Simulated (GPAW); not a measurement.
NaI (honeycomb monolayer), treated twice.

The cell holds 2 atoms: 1 Na and 1 I. Its edges and angles: a = 5.057 Å, b = 5.057 Å, c = 11.400 Å, α = 90.0°, β = 90.0°, γ = 120.0°. Vacuum lies along c.

```xyz
2
Lattice="5.0573 0.0000 0.0000 -2.5287 4.3798 0.0000 0.0000 0.0000 11.4000" Properties=species:S:1:pos:R:3
Na    0.0000    2.9198    5.6905
I     2.5287    1.4599    5.7091
```

The structure was relaxed with LDA. The runs that relaxed it are not among those shown. Spin-orbit coupling is left out unless a run names it.

The first (GPAW, one-shot HSE06 on LDA, PAW, 6×6×1 mesh, static) moved the gap on the mesh from 4.07 eV to 5.18 eV.

**Question.** What gap does the second give (GPAW, G0W0 on LDA, PAW, 6×6×1 mesh, 190 bands, screening to 48 eV, full frequency, Hilbert transform)?

7.47 eV, that is +2.29 eV from the first. The hybrid holds a fixed share of exchange, while G0W0 computes the screening of this system.

These stock PAW sets were not made for GW; the filled d or f shell of I lies in the frozen core, which bears on start and correction.

In the G0W0 run levels were corrected at 2 k points alone, so a gap called «on the mesh» is the least over those, and an edge elsewhere would be missed.

Wall times in the study that this comes from, which may hold more runs than are used here (GPAW, NaI, 2 atoms, cutoff 450 eV), all on 4 MPI ranks of Arm Neoverse V1, shared host:

| run | level | k-mesh | bands | screening cutoff | frequencies | wall time |
| --- | --- | --- | --- | --- | --- | --- |
| SCF | LDA | 9×9×1 | – | – | – | 6 s |
| states at fixed density | LDA | 6×6×1 | 420 | – | – | 4.6 min |
| G0W0 | LDA | 6×6×1 | 190 | 48 eV | full frequency | 74 s |
| hybrid levels | HSE06 on LDA | 6×6×1 | – | – | – | 3.7 s |

Each time is that of one step. Some steps read the files of earlier runs, which need not all be listed here.

[Paths, hosts, dates, memory and timing lines, banners, echoed tables and standing remarks are left out of the program output.]

[Logs are printed without paths, hosts, clocks, repeated set-up lines and the standing remarks that a program may print on its own settings, such as how far it seeks lower states.]

[Runs of the session that timed out or met a known fault of the program may be left out.]

[Hosts, paths, dates, database ids (printed as entryN), source tags and the programs' standing remarks are cut or masked in the printed files.]
